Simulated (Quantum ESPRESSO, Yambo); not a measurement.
# A GW chain in Yambo: SnTe (puckered monolayer (GeS type)), part 2 of 3

Wanted: ground state, empty states, screening and self-energy for SnTe (puckered monolayer (GeS type)).

Quantum ESPRESSO 7.5 and Yambo 5.3.0; PBE and many-body steps on it, plane waves. Known limits of the many-body steps: not at the basis limit; no spin-orbit coupling.

So far. Step 2 (Ground state): The gap is indirect, with the least direct gap 0.02 eV higher. Step 3 (Bands along the symmetry lines): The gap is 0.800 eV, −0.089 eV from the run before at this level.

**4. Empty states on the mesh, 4×4×1 mesh, 134 bands**

Level of this step: DFT, PBE, plane waves, norm-conserving pseudopotentials (Quantum ESPRESSO).

The sums over transitions need many empty states on a uniform mesh; this step solves for them.

pw.in reads:

```
&control
  calculation = 'nscf'
  prefix = 'x'
  outdir = 'o'
  pseudo_dir = 'pseudo'
/
&system
  ibrav = 0
  nat = 4
  ntyp = 2
  ecutwfc = 88.0
  nbnd = 134
  force_symmorphic = .true.
/
&electrons
  conv_thr = 1e-9
  electron_maxstep = 80
  diago_full_acc = .true.
  diago_thr_init = 5e-6
/
ATOMIC_SPECIES
  Sn 118.71 Sn.upf
  Te 127.6 Te.upf
CELL_PARAMETERS angstrom
  4.5927862690 0.0000000000 0.0000000000
  0.0000000000 4.5445868590 0.0000000000
  0.0000000000 0.0000000000 15.0000000000
ATOMIC_POSITIONS crystal
  Sn 0.0646048999 0.0000000000 0.5890129902
  Te 0.5353951001 0.5000000000 0.6064968978
  Sn 0.5646048999 0.5000000000 0.4109597327
  Te 0.0353951001 0.0000000000 0.3934758251
K_POINTS automatic
  4 4 1 0 0 0
```

The run is started by

```
> OMP_NUM_THREADS=1 mpirun -n 8 pw.x -nk 4 -in pw.in > pw.out
```

Log:

```text
[banner, memory and clock lines left out]
Program PWSCF v.7.5 starts

     Atomic positions and unit cell read from directory:
     o/x.save/

     Message from routine setup:
     using ibrav=0 with symmetry is DISCOURAGED, use correct ibrav instead

     bravais-lattice index     =            0
     lattice parameter (alat)  =       8.6791  a.u.
     unit-cell volume          =    2112.8006 (a.u.)^3
     number of atoms/cell      =            4
     number of atomic types    =            2
     number of electrons       =        92.00
     number of Kohn-Sham states=          134
     kinetic-energy cutoff     =      88.0000  Ry
     charge density cutoff     =     352.0000  Ry
     Exchange-correlation= PBE
                           (   1   4   3   4   0   0   0)

     celldm(1)=   8.679108  celldm(2)=   0.000000  celldm(3)=   0.000000
     celldm(4)=   0.000000  celldm(5)=   0.000000  celldm(6)=   0.000000

     crystal axes: (cart. coord. in units of alat)
               a(1) = (   1.000000   0.000000   0.000000 )
               a(2) = (   0.000000   0.989505   0.000000 )
               a(3) = (   0.000000   0.000000   3.265991 )

     reciprocal axes: (cart. coord. in units 2 pi/alat)
               b(1) = (  1.000000  0.000000  0.000000 )
               b(2) = (  0.000000  1.010606  0.000000 )
               b(3) = (  0.000000  0.000000  0.306186 )
     Pseudo is Norm-conserving + core correction, Zval = 22.0
     Generated using ONCVPSP code by D. R. Hamann
     Using radial grid of 1628 points,  6 beta functions with:
     Pseudo is Norm-conserving + core correction, Zval = 24.0
     Generated using ONCVPSP code by D. R. Hamann
     Using radial grid of 1294 points,  8 beta functions with:
     Sn               22.00   118.71000     Sn( 1.00)
     Te               24.00   127.60000     Te( 1.00)

      2 Sym. Ops. (no inversion) found

   Cartesian axes

     site n.     atom                  positions (alat units)
         1        Sn     tau(   1) = (   0.0646049   0.0000000   1.9237113  )
         2        Te     tau(   2) = (   0.5353951   0.4947527   1.9808136  )
         3        Sn     tau(   3) = (   0.5646049   0.4947527   1.3421909  )
         4        Te     tau(   4) = (   0.0353951   0.0000000   1.2850886  )

     number of k points=     9
                       cart. coord. in units 2pi/alat
        k(    1) = (   0.0000000   0.0000000   0.0000000), wk =   0.1250000
        k(    2) = (   0.0000000   0.2526515   0.0000000), wk =   0.2500000
        k(    3) = (   0.0000000  -0.5053029   0.0000000), wk =   0.1250000
[...]
k(    8) = (  -0.5000000   0.2526515   0.0000000), wk =   0.2500000
        k(    9) = (  -0.5000000  -0.5053029   0.0000000), wk =   0.1250000

     Dense  grid:   235681 G-vectors     FFT dimensions: (  54,  54, 180)

     The potential is recalculated from file :
     o/x.save/charge-density

     Starting wfcs are   52 randomized atomic wfcs +   82 random wfcs

     Band Structure Calculation

     End of band structure calculation

          k = 0.0000 0.0000 0.0000 ( 29437 PWs)   bands (ev):

  -157.3587-157.3586-127.6991-127.6991-107.3840-107.3840-107.3814-107.3814
  -107.3760-107.3760 -83.4771 -83.4771 -83.4762 -83.4762 -83.4617 -83.4617
   -34.6422 -34.6420 -34.6405 -34.6404 -34.6378 -34.6377 -34.6333 -34.6330
   -34.6320 -34.6316 -19.6499 -19.6387 -19.6385 -19.6351 -19.6332 -19.6317
   -19.6271 -19.6267 -19.6184 -19.6170  -9.9808  -8.9430  -4.2590  -3.5415
[...]
[... 5 further rows ...]
[...]
25.2212  25.2798  25.2899  25.3295  25.4918  25.6553

          k = 0.0000 0.2527 0.0000 ( 29432 PWs)   bands (ev):

  -157.3586-157.3586-127.6991-127.6991-107.3840-107.3840-107.3814-107.3814
  -107.3760-107.3760 -83.4771 -83.4771 -83.4762 -83.4762 -83.4617 -83.4617
[...]
[... 5 further rows ...]
[...]
24.9776  24.9836  25.2847  25.4020  25.5798  25.7839

          k = 0.0000-0.5053 0.0000 ( 29454 PWs)   bands (ev):

  -157.3587-157.3586-127.6991-127.6991-107.3840-107.3840-107.3814-107.3814
  -107.3760-107.3760 -83.4771 -83.4771 -83.4762 -83.4762 -83.4617 -83.4617
[...]
13.5705  13.5705  14.3596  14.3596  14.4549  14.4549  15.9488  15.9488
     [... 5 further rows ...]
    23.7609  23.7609  23.9999  23.9999  24.7369  24.7369  24.9437  24.9437
    25.1814  25.1814  25.4403  25.4403  25.7893  25.7896

          k = 0.2500 0.0000 0.0000 ( 29412 PWs)   bands (ev):

     [... further k-points ...]

     highest occupied, lowest unoccupied level (ev):     1.5501    3.0002

     XML data file, pseudopotentials, collected wavefunctions
```

It took 48 s on 8 MPI ranks of AMD EPYC 7R43, shared host; peak memory 2.1 GiB; 6.2 min of CPU time.

This step gave:

* gap: 1.450 eV
* k of the valence top: -0.5, 0, 0
* k of the conduction bottom: 0, -0.5, 0
* least direct gap: 1.505 eV
* k points computed: 9
* lowest point of the top converged band, above the valence top: 23.76 eV

On this mesh the gap is 1.450 eV. The earlier step found 0.889 eV, so this mesh misses an edge.

**5. Conversion and set-up**

This step: Yambo 5.3.0; conversion and set-up on PBE, plane waves, norm-conserving pseudopotentials.

The states are converted to the many-body program's format and the q mesh is built.

The run is started by

```
> (cd o/x.save; p2y > p2y.log; mv SAVE ../..); yambo > setup.log
```

Log:

```text
 Yambo, version 5.3.0

 [02] CORE Variables Setup
 =========================

  [02.01] Unit cells
  ==================

  Cell kind             :  Unknown
  Atoms in the cell     :  Sn  Te
  number of Sn atoms    :  2
  number of Te atoms    :  2

  List of atomic masses
  Mass of Sn    :  118.7100
  Mass of Te    :  127.6000

  List of atomic coordinates    : [cc]
  Sn1       :   0.56071   0.00000  16.69610  order 1
  Sn2       :   4.90027   4.29401  11.64902  order 3
  Te1       :   4.64675   4.29401  17.19170  order 2
  Te2       :   0.30720   0.00000  11.15342  order 4

  Alat factors          :   8.67911   8.58802  28.34589 [a.u.]
  Direct lattice volume :   2112.80    [a.u.]
  Direct lattice vectors:  A[ 1 ]  A[ 2 ]  A[ 3 ]
   A[ 1 ]:  1.000000  0.000000  0.000000  [iru]
   8.679108  0.000000  0.000000  [cc]
   A[ 2 ]:  0.000000  1.000000  0.000000  [iru]
   0.000000  8.588025  0.000000  [cc]
   A[ 3 ]:  0.000000  0.000000  1.000000  [iru]
    0.00000   0.00000  28.34589  [cc]

  Recip. lattice volume :  0.117404 [a.u.]
  Recip. lattice vectors:  B[ 1 ]  B[ 2 ]  B[ 3 ]
   B[ 1 ]:  1.000000  0.000000  0.000000  [iku]
   0.723944  0.000000  0.000000  [cc]
   B[ 2 ]:  0.000000  1.000000  0.000000  [iku]
   0.000000  0.731622  0.000000  [cc]
   B[ 3 ]:  0.000000  0.000000  1.000000  [iku]
   0.000000  0.000000  0.221661  [cc]

  [02.02] Symmetries
  ==================

  Inversion symmetry    : yes
  Spatial inversion     : no
  Inversion index       :  3
  K-space Time-reversal : yes
  Magnetic symmetries   : no
  Time-reversal derived K-space symmetries:   3   4
  Group table correct   : yes
  Symmetries units      :  [cc]

   [S 1]:  1.000000  0.000000  0.000000  0.000000  1.000000  0.000000  0.000000  0.000000  1.000000
   [S 2]:  1.000000  0.000000  0.000000  0.000000 -1.000000  0.000000  0.000000  0.000000  1.000000
   [S*3]: -1.000000 -0.000000 -0.000000 -0.000000 -1.000000 -0.000000 -0.000000 -0.000000 -1.000000
   [S*4]: -1.000000 -0.000000 -0.000000 -0.000000  1.000000 -0.000000 -0.000000 -0.000000 -1.000000

  [02.03] Reciprocal space
  ========================

  nG shells         :  25740
  nG charge         :  235681
  nG WFs            :   34517
  nC WFs            :  29526
  G-vecs. in first 80 shells:  [ Number ]
    1   3   5   7   9  11  15  19  23
    27   29   33   37   41   49   51   59   63
    67   75   79   83   85   93   95   97  101
[...]
367   373   377   385   401   409   413   417
  ...
  Shell energy in first 80 shells:  [ mHa ]
[...]
1839.91      1930.00      1932.60      1946.76      1954.95      1989.91      2101.96      2118.73      2143.30
    2200.23      2216.99      2251.96      2257.55      2274.32      2339.83      2358.42      2382.99      2408.72
    2433.28      2456.69      2506.98      2511.80      2519.60      2536.36      2579.53      2620.47
  ...

[...]
K_min[ 2 ] :  0.000000 -0.250000  0.000000 [rlu]
  Grid dimensions      :   4   4
  K lattice UC volume  :  0.007338 [a.u.]

  IBZ K-points                                      :   9
  BZ  K-points                                      :  16

  K/Q-points units:
  rlu = crystal or reduced units; cc = cartesian coordinates; iku = interal k-units

  K [1]          [rlu]:  0.000000  0.000000  0.000000
         WF components:  29437
  K [2]          [rlu]:  0.000000  0.250000  0.000000
         WF components:  29432
  K [3]          [rlu]:  0.000000 -0.500000  0.000000
         WF components:  29454
  K [4]          [rlu]:  0.250000  0.000000  0.000000
         WF components:  29412
  K [5]          [rlu]:  0.250000  0.250000  0.000000
         WF components:  29438
  [... 3 further k-points ...]
  K [9]          [rlu]: -0.500000 -0.500000  0.000000
         WF components:  29488

  [02.05] Energies & Occupations
  ==============================

  [X] === General ===
  [X] Electronic Temperature                        :  0.000000  0.000000 [eV K]
  [X] Bosonic    Temperature                        :  0.000000  0.000000 [eV K]
  [X] Finite Temperature mode                       : no
  [X] El. density                                   :  0.29385E+24 [cm-3]
  [X] Fermi Level                                   :  1.550133 [eV]

  [X] === Gaps and Widths ===
  [X] Conduction Band Min                           :  1.450037 [eV]
  [X] Valence Band Max                              :  0.000000 [eV]
  [X] Filled Bands                                  :   46
  [X] Empty Bands                                   :   47  134
  [X] Direct Gap                                    :  1.505321 [eV]
  [X] Direct Gap localized at k                     :   7
  [X] Indirect Gap                                  :  1.450037 [eV]
  [X] Indirect Gap between kpts                     :   7   3
  [X] Last valence band width                       :  1.511689 [eV]
  [X] 1st conduction band width                     :  1.560431 [eV]

  E @ K [1]:  [eV]
  -158.9088 -158.9088 -129.2492 -129.2492 -108.9341 -108.9341 -108.9315 -108.9315
[...]
occ @ K [1]
[...]
E @ K [2]:  [eV]
[...]
occ @ K [2]
[...]
E @ K [3]:  [eV]
[...]
occ @ K [3]
[...]
E @ K [4]:  [eV]
[...]
occ @ K [4]
[...]
E @ K [5]:  [eV]
[...]
occ @ K [5]
[...]
[... 3 further k-points ...]
  E @ K [9]:  [eV]
[...]
occ @ K [9]
[...]
0.000000  0.000000  0.000000  0.000000  0.000000  0.000000  0.000000  0.000000
   0.000000  0.000000  0.000000  0.000000  0.000000  0.000000  0.000000  0.000000

 [03] Transferred momenta grid and indexing
 ==========================================

 IBZ Q-points                                      :   9
 BZ  Q-points                                      :  16

 K/Q-points units:
 rlu = crystal or reduced units; cc = cartesian coordinates; iku = interal k-units

 Q [1]          [rlu]:  0.000000  0.000000  0.000000
 Q [2]          [rlu]:  0.000000  0.250000  0.000000
 Q [3]          [rlu]:  0.000000 -0.500000  0.000000
[...]
Q [8]          [rlu]: -0.500000  0.250000  0.000000
 Q [9]          [rlu]: -0.500000 -0.500000  0.000000

  [03.01] X indexes
  =================

   [03.01.01] Sigma indexes
   ========================

 [06] Game Over & Game summary
```

[end of part 2 of 3]

[Paths, hosts, dates, memory and timing lines, banners, echoed tables and standing remarks are left out of the program output.]

[Logs are printed without paths, hosts, clocks, repeated set-up lines and the standing remarks that a program may print on its own settings, such as how far it seeks lower states.]

[Runs of the session that timed out or met a known fault of the program may be left out.]

[Hosts, paths, dates, database ids (printed as entryN), source tags and the programs' standing remarks are cut or masked in the printed files.]
